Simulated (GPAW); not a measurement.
Consider zinc-blende (GaAs)1-x(InAs)x, x = 0.125.

```cif
data_structure
_symmetry_space_group_name_H-M 'P 1'
_symmetry_Int_Tables_number 1
_cell_length_a 8.0661
_cell_length_b 8.0661
_cell_length_c 8.0661
_cell_angle_alpha 60.000
_cell_angle_beta 60.000
_cell_angle_gamma 60.000
_cell_volume 371.09
loop_
_atom_site_label
_atom_site_type_symbol
_atom_site_fract_x
_atom_site_fract_y
_atom_site_fract_z
_atom_site_occupancy
Ga1 Ga 0.00090 0.00053 0.99719 1
As2 As 0.13103 0.11162 0.12651 1
Ga3 Ga 0.00099 0.00045 0.49656 1
As4 As 0.12515 0.12582 0.62246 1
In5 In 0.00044 0.50029 0.00139 1
As6 As 0.13038 0.63002 0.13029 1
Ga7 Ga 0.00007 0.50074 0.50092 1
As8 As 0.12958 0.62989 0.61242 1
Ga9 Ga 0.50158 0.99962 0.00112 1
As10 As 0.62587 0.12557 0.12536 1
Ga11 Ga 0.49989 0.00057 0.50084 1
As12 As 0.62611 0.12428 0.62579 1
Ga13 Ga 0.50094 0.50082 0.99832 1
As14 As 0.61174 0.62903 0.12966 1
Ga15 Ga 0.49997 0.49901 0.50001 1
As16 As 0.62510 0.62568 0.62358 1
```

Absorber: atom 2, with 3 Ga at 2.44 Å and 1 In at 2.56 Å (distorted tetrahedral). Method: GPAW, LDA, excited-electron core hole (neutral cell), 16-atom cell with 8.1 Å between holes, 4×4×4 k points, dipole transitions, Gaussian full width 2.14 eV up to 4 eV, rising linearly to 3.5 eV at 25 eV.

**Question.** Where do the maxima of the As K edge fall?

Main maxima up to 26 eV above the zero (height): 3.6 eV (1.50), 6.2 eV (1.31), 12.2 eV (0.82), 17.0 eV (0.85) and 24.0 eV (0.98). A K edge sees empty p states on the absorber. 

The As K spectrum (energy from the lowest empty level; intensity scaled to a mean of 1 over the first 20 eV):

```
E (eV)  intensity
  -2.0       0.02
  -1.5       0.07
  -1.0       0.18
  -0.5       0.40
   0.0       0.70
   0.5       0.98
   1.0       1.16
   1.5       1.22
   2.0       1.24
   2.5       1.32
   3.0       1.44
   3.5       1.50
   4.0       1.45
   4.5       1.35
   5.0       1.28
   5.5       1.28
   6.0       1.31
   6.5       1.30
   7.0       1.25
   7.5       1.19
   8.0       1.11
   8.5       1.01
   9.0       0.91
   9.5       0.81
  10.0       0.76
  10.5       0.76
  11.0       0.78
  11.5       0.80
  12.0       0.82
  12.5       0.82
  13.0       0.80
  13.5       0.77
  14.0       0.75
  14.5       0.74
  15.0       0.74
  15.5       0.77
  16.0       0.81
  16.5       0.84
  17.0       0.85
  17.5       0.85
  18.0       0.83
  18.5       0.82
  19.0       0.82
  19.5       0.84
  20.0       0.86
  20.5       0.88
  21.0       0.89
  21.5       0.90
  22.0       0.91
  22.5       0.93
  23.0       0.95
  23.5       0.97
  24.0       0.98
  24.5       0.97
  25.0       0.94
  25.5       0.89
  26.0       0.82
  26.5       0.75
```

The script folds with a Gaussian, whereas the core hole's own line is a Lorentzian, so the onset is too steep and the first peak too high. The cell shows no gap over 0.35 eV; the host's own band filling, the defect's levels or the functional may be the cause.

Measured cost of the runs behind these results (GPAW, LDA, InGa7As8, 16 atoms, k-mesh 3×3×3, cutoff 400 eV), all on 4 MPI ranks of Arm Neoverse V2, shared host:

| run | spectrum's k-mesh | empty bands | core hole | wall time |
| --- | --- | --- | --- | --- |
| SCF | – | – | – | 37 s |
| core-level spectrum | 4×4×4 | 190 | XCH | 5.6 min |

[Banner, clock and machine lines of the logs are left out without a mark of their own.]

[Logs are printed without paths, hosts, clocks, repeated set-up lines and the standing remarks that a program may print on its own settings, such as how far it seeks lower states.]

[Hosts, paths, dates, database ids (printed as entryN), source tags and the programs' standing remarks are cut or masked in the printed files.]

[Lists of maxima count a maximum above −3 eV only where it reaches 4 % of the highest in the window and stands out from its surroundings by 2 % of it (1.5 % where it reaches 55 %); shoulders and weaker maxima are passed over, and of the rest the first, up to two pre-edge ones and the few strongest are named.]
